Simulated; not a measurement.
# InSe/InSe (GaSe type multilayer): band gap by G0W0 on PBEsol

How far does one-shot GW move the PBEsol gap of InSe/InSe (GaSe type multilayer)?

Program: an electronic-structure code. Level of theory: PBEsol, then G0W0 on it, plane waves, PAW. Results are calculated unless marked as measured.

Report form: the programs' logs are mostly left out.

### Step 1. Set-up

The cell holds 8 atoms: 4 In and 4 Se. Its edges and angles: a = 4.090 Å, b = 4.090 Å, c = 54.800 Å, α = 90.0°, β = 90.0°, γ = 120.0°. Regions: layer 1 (InSe), 4 atoms (2 In and 2 Se); layer 2 (InSe), 4 atoms (2 In and 2 Se). Vacuum lies along c.

Structure file:

```cif
data_structure
_symmetry_space_group_name_H-M 'P 1'
_symmetry_Int_Tables_number 1
_cell_length_a 4.0900
_cell_length_b 4.0900
_cell_length_c 54.8000
_cell_angle_alpha 90.000
_cell_angle_beta 90.000
_cell_angle_gamma 120.000
_cell_volume 793.89
loop_
_atom_site_label
_atom_site_type_symbol
_atom_site_fract_x
_atom_site_fract_y
_atom_site_fract_z
_atom_site_occupancy
In1 In 0.33333 0.66667 0.44854 1
In2 In 0.33333 0.66667 0.39708 1
Se3 Se 0.66667 0.33333 0.47172 1
Se4 Se 0.66667 0.33333 0.37391 1
In5 In 0.66667 0.33333 0.60292 1
In6 In 0.66667 0.33333 0.55146 1
Se7 Se 0.33333 0.66667 0.62609 1
Se8 Se 0.33333 0.66667 0.52828 1
```

The start is a generated structure, not a measured one. In the band run's own cell and settings the largest force is 0.06 eV/Å. The default PAW set here is soft_2. Its files were made with PBE. The Coulomb interaction is cut off across the vacuum.

### Step 2. Relaxation

The structure is relaxed first.

This step: DFT, PBEsol-D3(BJ), plane waves, PAW.

input.yaml reads:

```yaml
crystal:
  lattice:
    - [4.09, 0.0, 0.0]
    - [-2.045, 3.5420439015, 0.0]
    - [0.0, 0.0, 54.8]
  atoms:
    - { symbol: In, position: [0.3333333333, 0.6666666667, 0.448540146] }
    - { symbol: In, position: [0.3333333333, 0.6666666667, 0.3970802919] }
    - { symbol: Se, position: [0.6666666667, 0.3333333333, 0.4717153284] }
    - { symbol: Se, position: [0.6666666667, 0.3333333333, 0.3739051095] }
    - { symbol: In, position: [0.6666666667, 0.3333333333, 0.6029197081] }
    - { symbol: In, position: [0.6666666667, 0.3333333333, 0.551459854] }
    - { symbol: Se, position: [0.3333333333, 0.6666666667, 0.6260948905] }
    - { symbol: Se, position: [0.3333333333, 0.6666666667, 0.5282846716] }
  periodic: [true, true, false]
kpoints:
  mp_grid: { grid: [6, 6, 1] }
hamiltonian:
  xc: pbesol
  dispersion: d3bj
scf:
  occupations: { method: fermi_dirac, width: 0.02 }
relax:
  f_tol: 0.01
  max_steps: 100
  cell: {}
output:
  write_density: true
  write_potential: true
  elf: true
  volumetric_format: npy
```

Command:

```sh
dft run input.yaml --threads 3 --pin off --max-ram 92160MiB --backend cuda --events-out ev --progress --plain --runs-dir out --devices 1 --max-vram 13GiB
```

Elapsed: 25 s, on 1 × NVIDIA H100 80GB HBM3 (shared by 6 runs) with 3 threads of AMD EPYC 7R13 (Zen 3), shared host; peak memory 1.2 GiB; 51 s of CPU time.

Step by step:

| step | energy less that of the first step (eV) | largest force component (eV/Å) | volume (Å³) |
| --- | --- | --- | --- |
| 1 | 0.0000 | 0.3089 | 793.89 |
| 2 | -0.1318 | 0.3370 | 748.48 |
| 3 | -0.2056 | 0.1957 | 736.73 |
| 4 | -0.2127 | 0.0593 | 747.58 |
| 5 | -0.2147 | 0.0266 | 742.28 |
| 6 | -0.2157 | 0.0032 | 741.80 |
| 7* | -0.2130 | 0.0029 | 741.80 |

Relaxation steps marked * repeat the geometry before them on a plane-wave basis chosen anew for their cell, so energy and pressure can jump there.

Forces are held to the 12 operations that the run works with; a distortion that breaks them can't arise in this run.

| cell as run | before | after | change |
| --- | --- | --- | --- |
| a (Å) | 4.090 | 3.954 | -3.3 % |
| b (Å) | 4.090 | 3.954 | -3.3 % |

The atoms that moved most (Å, along periodic axes as changes of fractional coordinates times the final cell, across vacuum about the mean position):

| atom | dx | dy | dz | length |
| --- | --- | --- | --- | --- |
| In5 | 0.000 | 0.000 | -0.176 | 0.176 |
| In2 | 0.000 | 0.000 | 0.176 | 0.176 |
| Se7 | 0.000 | 0.000 | -0.147 | 0.147 |
| Se4 | 0.000 | 0.000 | 0.147 | 0.147 |
| Se3 | 0.000 | 0.000 | 0.133 | 0.133 |
| Se8 | 0.000 | 0.000 | -0.133 | 0.133 |
| In1 | 0.000 | 0.000 | 0.108 | 0.108 |
| In6 | 0.000 | 0.000 | -0.108 | 0.108 |

The program's warnings for this run: band table not solved further.

### Step 3. The PBEsol band structure

Levels along a band path and on the mesh show where this functional puts the band edges.

This step: DFT, PBEsol, plane waves, PAW.

The cell differs from the one that the last finished run ended in (c 54.800 → 50.300 Å).

input.yaml reads:

```yaml
crystal:
  lattice:
    - [3.9535541565, 0.0, 0.0]
    - [-1.9767770782, 3.4238783348, 0.0]
    - [0.0, 0.0, 50.3]
  atoms:
    - { symbol: In, position: [0.3333333333, 0.6666666667, 0.4460873894] }
    - { symbol: In, position: [0.3333333333, 0.6666666667, 0.3913623869] }
    - { symbol: Se, position: [0.6666666667, 0.3333333333, 0.4718284051] }
    - { symbol: Se, position: [0.6666666667, 0.3333333333, 0.3655531428] }
    - { symbol: In, position: [0.6666666667, 0.3333333333, 0.6086376131] }
    - { symbol: In, position: [0.6666666667, 0.3333333333, 0.5539126106] }
    - { symbol: Se, position: [0.3333333333, 0.6666666667, 0.6344468572] }
    - { symbol: Se, position: [0.3333333333, 0.6666666667, 0.5281715949] }
  periodic: [true, true, false]
kpoints:
  mp_grid: { grid: [6, 6, 1] }
  band_path:
    path:
      - [0, 0, 0]
      - [0.5, 0, 0]
      - [0.3333333333333, 0.3333333333333, 0]
      - [0, 0, 0]
    npoints: 10
hamiltonian:
  xc: pbesol
scf:
  occupations: { method: fermi_dirac, width: 0.02 }
  n_extra_bands: 6
output:
  eigenvalues: true
  forces: true
  stress: true
  write_density: true
  write_potential: true
  elf: true
  volumetric_format: npy
```

Run time: 9.1 s. Hardware: 1 × NVIDIA H100 80GB HBM3 (shared by 6 runs) with 3 threads; peak memory 1.3 GiB.

Numbers from this step:

| Item | Value |
| --- | --- |
| filled bands | 58 |
| gap | 1.181 eV |
| valence top at | k = (0.067, 0.067, 0.000) |
| conduction bottom at | Γ |
| least direct gap | 1.281 eV |
| cell height | 50.3 Å |
| thickness between outer atoms | 13.53 Å |
| ionisation potential (top face) | 5.636 eV |
| electron affinity (top face) | 4.454 eV |

Over mesh and path the gap is 1.181 eV, from k = (0.067, 0.067, 0.000) to k = Γ. The least direct gap found is 1.281 eV, at k = Γ. On the 6×6×1 mesh alone the same run gives 1.227 eV, so that mesh misses an edge of PBEsol: 1.227 − 1.181 = +0.046 eV. The program's warnings for this run: xc potential rough in thin density.

Electronic bands along the path, in eV, zero at the top of the highest nominally filled band:

| point | band 55 | band 56 | band 57 | band 58 | band 59 | band 60 | band 61 | band 62 |
| --- | --- | --- | --- | --- | --- | --- | --- | --- |
| Γ | -0.70 | -0.62 | -0.62 | -0.10 | 1.18 | 1.95 | 2.61 | 2.67 |
| halfway | -1.28 | -1.14 | -0.55 | -0.32 | 2.40 | 2.47 | 2.62 | 2.79 |
| M | -1.75 | -1.59 | -1.59 | -1.18 | 1.68 | 1.74 | 2.14 | 2.30 |
| halfway | -1.91 | -1.82 | -1.44 | -1.16 | 2.19 | 2.21 | 2.41 | 2.83 |
| K | -1.86 | -1.86 | -1.31 | -1.31 | 1.85 | 2.24 | 2.87 | 2.87 |
| halfway | -1.72 | -1.62 | -0.53 | -0.45 | 2.74 | 2.84 | 2.99 | 3.09 |
| Γ | -0.70 | -0.62 | -0.62 | -0.10 | 1.18 | 1.95 | 2.61 | 2.67 |

Valence density in the ca plane at fractional y = 0.333, with atoms of Se and In within 0.2 Å of it. It is the smooth field of the valence electrons, not physical close to the nuclei.

Values in e/Å³, 6 rows by 16 columns, each cell a mean:
```
 0  0  0  0  0  0  0  1  0  0  0  0  1  1  0  0
 0  0  0  0  0  0  1 15  1  0  0  0 11  5  0  0
 0  0  0  0  0  0  1  8  1  0  0  0  6  3  0  0
 0  0  0  0  0  0  0  0  0  0  0  0  0  0  0  0
 0  0  0  0  0  0  0  0  0  0  0  0  0  0  0  0
 0  0  0  0  0  0  0  0  0  0  0  0  0  0  0  0
```
Columns run along c (16.0 Å, from fractional 0.22 to 0.54 of the cell), rows up along a (4.0 Å). Atoms in or near the plane, at fractional coordinates: Se at (0.47, 0.67), Se at (0.37, 0.67).

Electrostatic potential energy in the ca plane at fractional y = 0.333, with atoms of Se and In within 0.2 Å of it. With pseudopotentials it is smooth inside the atoms' cores, unlike the true potential.

Ten even steps from '0' (-24 eV) to '9' (0 eV), each cell a mean:
```
99999999999999999986446788899888765457999988
99999999999999999840002689999998720003899987
99999999999999999712430489999998502420699986
99999999999999999712430489999998503430699986
99999999999999999830101689999998710102899987
99999999999999999975336788899888763247999988
99999999999999999998877777888877777889999887
99999999999999999999887656788765578899999876
99999999999999999999887656788765578899999876
99999999999999999998887767888876678889999887
```
Columns run along c (16.0 Å, from fractional 0.22 to 0.54 of the cell; values clipped at the 3rd and 97th percentile), rows up along a (4.0 Å). Atoms in or near the plane, at fractional coordinates: Se at (0.47, 0.67), Se at (0.37, 0.67).

### Step 4. G0W0 on the 6×6×1 mesh

G0W0 replaces the xc potential by a self-energy built once from the orbitals of the start. Levels are corrected in the window of bands that the input names, at points of the mesh.

This step: G0W0 on PBEsol, plane waves, PAW.

input.yaml, the sections that differ from step 3:

```yaml
kpoints:
  mp_grid: { grid: [6, 6, 1] }
scf:
  occupations: { method: fixed }
  convergence: { dr2_threshold: 1.0e-10 }
gw:
  n_empty_bands: 905
  ecut_chi: 70.0
  qp_bands: [v2, c2]
  qp_kpoints: band_edges
  screening: { model: contour_deformation }
# crystal, hamiltonian: as in step 3
# output: removed
```

Wall time 1.7 min (1 × NVIDIA H100 80GB HBM3 (shared by 6 runs) with 3 threads); peak memory 4 GiB.

This step gave:

```yaml
bands_summed: 963
plane_waves_in_the_screening_matrix: 939
q_points_in_the_mesh: 36
g0w0_gap_over_the_corrected_points: 2.151 eV
k_of_the_valence_top: 0, 0.1667, 0
k_of_the_conduction_bottom: 0, 0, 0
starting_gap_on_the_mesh: 1.227 eV
z_at_the_valence_top: 0.7538
z_at_the_conduction_bottom: 0.7783
least_direct_g0w0_gap_over_the_corrected_points: 2.152 eV
```

Over 6 of 7 irreducible mesh points the G0W0 gap is 2.151 eV, from k = (0.000, 0.167, 0.000) to k = Γ. The PBEsol gap of this run on the mesh is 1.227 eV. The two states that bound the G0W0 gap lie that far apart at the start, so the correction of the gap is 2.151 − 1.227 = +0.924 eV.

Labels follow the order of the start: v1 is the top filled band, c1 the lowest empty one; levels that stay degenerate share a row, the window can cut a multiplet, doubted levels are not marked in this list, bands outside the window were not corrected, and the list may be a part of the corrected levels. The levels before and after the correction (eV, zero at the valence-band top of each column):

|  | conduction bottom | valence top |
| --- | --- | --- |
| Kohn-Sham | 1.23 | 0.00 |
| G0W0 | 2.15 | 0.00 |

|  | level | occupation | energy (eV) |
| --- | --- | --- | --- |
| Kohn-Sham | Γ v2 | 2 | -0.572 |
| Kohn-Sham | Γ v1 | 2 | -0.054 |
| Kohn-Sham | Γ c1 | 0 | 1.227 |
| Kohn-Sham | Γ c2 | 0 | 2.001 |
| Kohn-Sham | (0 0.167 0) v2 | 2 | -0.532 |
| Kohn-Sham | (0 0.167 0) v1 | 2 | 0.000 |
| Kohn-Sham | (0 0.167 0) c1 | 0 | 2.313 |
| Kohn-Sham | (0 0.167 0) c2 | 0 | 2.590 |
| G0W0 | Γ v2 | 2 | -0.579 |
| G0W0 | Γ v1 | 2 | -0.001 |
| G0W0 | Γ c1 | 0 | 2.151 |
| G0W0 | Γ c2 | 0 | 3.012 |
| G0W0 | (0 0.167 0) v2 | 2 | -0.615 |
| G0W0 | (0 0.167 0) v1 | 2 | 0.000 |
| G0W0 | (0 0.167 0) c1 | 0 | 3.359 |
| G0W0 | (0 0.167 0) c2 | 0 | 3.662 |

The parts of the quasiparticle energy for the two states that bound the G0W0 gap, in eV on the run's own scale (QP = start + Σx + Σc − Vxc, with Σc at the quasiparticle energy):

| edge | k | band | start | Σx | Σc | Vxc | Z | QP |
| --- | --- | --- | --- | --- | --- | --- | --- | --- |
| valence top | (0.000, 0.167, 0.000) | 58 | −5.681 | −16.216 | 1.221 | −14.575 | 0.754 | −6.101 |
| conduction bottom | Γ | 59 | −4.454 | −10.405 | −2.927 | −13.837 | 0.778 | −3.950 |

### Step 5. Spin-orbit coupling

This run has two-component orbitals with spin-orbit coupling.

This step: DFT, PBEsol with spin-orbit coupling, plane waves, PAW.

input.yaml, the sections that differ from step 4:

```yaml
kpoints:
  mp_grid: { grid: [6, 6, 1] }
  band_path:
    path:
      - [0.0, 0.0, 0.0]
      - [0.5, 0.0, 0.0]
      - [0.3333333333, 0.3333333333, 0.0]
      - [0.0666666667, 0.0666666667, 0.0]
    npoints: 1
scf:
  occupations: { method: fermi_dirac, width: 0.02 }
  n_extra_bands: 12
magnetization:
  noncollinear: true
  spin_orbit: true
output:
  eigenvalues: true
  forces: true
  stress: true
# crystal, hamiltonian: as in step 4
# gw: removed
```

Run time: 15 s. Hardware: 1 × NVIDIA H100 80GB HBM3 (shared by 6 runs) with 3 threads; peak memory 1.4 GiB; 23 s of CPU time.

This step gave:

| Item | Value |
| --- | --- |
| gap | 1.164 eV |
| valence top at | k = (0.067, 0.067, 0.000) |
| conduction bottom at | Γ |
| least direct gap | 1.239 eV |
| cell height | 50.3 Å |
| thickness between outer atoms | 13.53 Å |
| ionisation potential (top face) | 5.608 eV |
| electron affinity (top face) | 4.444 eV |

Over mesh and listed points the gap is 1.164 eV, from k = (0.067, 0.067, 0.000) to k = Γ. The least direct gap found is 1.239 eV, at k = Γ. On the 6×6×1 mesh alone the same run gives 1.215 eV, so that mesh misses an edge of PBEsol+SOC: 1.215 − 1.164 = +0.051 eV. PBEsol+SOC against PBEsol: 1.164 − 1.181 = −0.017 eV, with the same mesh, set of files (read in its fully relativistic form for the spin-orbit run) and cutoff, and both edges at the same k points. The spin-orbit run sees mesh and listed points alone, so its gap is an upper bound: the coupling can move an edge off these points, and the change over the zone, its sign included where it is small, is not known.

### Step 6. Side by side

Each gap is the least one over the points named; times are wall times on shared hosts, not benchmarks. A G0W0 time includes the run's own self-consistent start. Runs with listed points see these and the mesh alone, so an edge that moves elsewhere is missed. Rows marked * are further runs, not shown as steps, whose inputs differ from the G0W0 step on the same start in the columns given; solver thresholds can differ too.

| level | mesh | files, cutoff | bands summed, screening | points | gap (eV) | valence top | conduction bottom | least direct gap (eV) | time |
| --- | --- | --- | --- | --- | --- | --- | --- | --- | --- |
| PBEsol | 6×6×1 | soft_2 PAW, 420 eV | - | mesh and path | 1.181 | (0.067, 0.067, 0.000) | Γ | 1.281 | 9.1 s |
| PBEsol+SOC | 6×6×1 | soft_2 PAW, 420 eV | - | mesh and listed points | 1.164 | (0.067, 0.067, 0.000) | Γ | 1.239 | 15 s |
| G0W0@PBEsol* | 6×6×1 | soft_2 PAW, 420 eV | 420, 38 eV | 6 of 7 irreducible mesh points | 2.114 | (0.000, 0.167, 0.000) | Γ | 2.137 | 74 s |
| G0W0@PBEsol | 6×6×1 | soft_2 PAW, 420 eV | 963, 70 eV | 6 of 7 irreducible mesh points | 2.151 | (0.000, 0.167, 0.000) | Γ | 2.152 | 1.7 min |

### Step 7. What came out

- PBEsol gap over mesh and path: 1.181 eV, from k = (0.067, 0.067, 0.000) to k = Γ
- G0W0@PBEsol gap over 6 of 7 irreducible mesh points: 2.151 eV, from k = (0.000, 0.167, 0.000) to k = Γ
- PBEsol+SOC gap over mesh and listed points: 1.164 eV
- GW settings: 6×6×1 mesh, 905 empty bands, screening to 70 eV
- known limits: finite bands, screening cutoff and k mesh; no spin-orbit coupling in G0W0; d shells not analysed; screening cutoff under 40 eV in some runs

**Reading.** Over 6 of 7 irreducible mesh points the G0W0 gap is 2.151 eV, from k = (0.000, 0.167, 0.000) to k = Γ. The PBEsol gap of this run on the mesh is 1.227 eV. The two states that bound the G0W0 gap lie that far apart at the start, so the correction of the gap is 2.151 − 1.227 = +0.924 eV. The valence state moves by −6.101 − (−5.681) = −0.420 eV and the conduction state by −3.950 − (−4.454) = +0.504 eV, on the run's own scale; with 420 bands the edge states move by −0.122 and +0.765 eV, so the split between the edges depends on the bands and cutoff. Over mesh and path, PBEsol puts the valence top at k = (0.067, 0.067, 0.000), where no G0W0 correction was computed. The G0W0 gap over the whole zone is therefore not known from this run; at its settings it can only be equal to or under the 2.151 eV found, and no correction is carried over from another point. For the start itself the gap is 1.181 eV over mesh and path and 1.227 eV on the mesh of the G0W0 run. From 420 bands and 38 eV to 963 bands and 70 eV the gap moves by 2.151 − 2.114 = +0.037 eV; bands and screening cutoff rise together, so their parts are not told apart. Two runs can't test a law of convergence, so the limit is not known. PBEsol+SOC against PBEsol: 1.164 − 1.181 = −0.017 eV, with the same mesh, set of files (read in its fully relativistic form for the spin-orbit run) and cutoff, and both edges at the same k points. The spin-orbit run sees mesh and listed points alone, so its gap is an upper bound: the coupling can move an edge off these points, and the change over the zone, its sign included where it is small, is not known. What spin-orbit coupling does to the G0W0 levels was not computed, so no sum with the G0W0 gap is formed. The G0W0 runs are scalar-relativistic. One-shot GW is known to converge slowly in bands for compounds with shallow d shells. The cell holds In; the filling of the d shell and its place against the gap were not analysed here. No pair of G0W0 runs that differ in the mesh alone is shown (6×6×1 is a supercell whose nearest images lie 24 Å apart), so the error from the mesh is not known here. G0W0 is shown with one set of atomic data (soft_2 PAW), so the error from the files is not known here. A screening cutoff under 40 eV is crude: G0W0@PBEsol with 420 bands at 38 eV.

[Paths, hosts, dates, memory and timing lines, banners, echoed tables and standing remarks are left out of the program output.]

[Logs are printed without paths, hosts, clocks, repeated set-up lines and the standing remarks that a program may print on its own settings, such as how far it seeks lower states.]

[Runs of the session that timed out or met a known fault of the program may be left out.]

[Cells called generated may have been cut or substituted from an entry of the Crystallography Open Database or the Materials Project.]

[Hosts, paths, dates, database ids (printed as entryN), source tags and the programs' standing remarks are cut or masked in the printed files.]
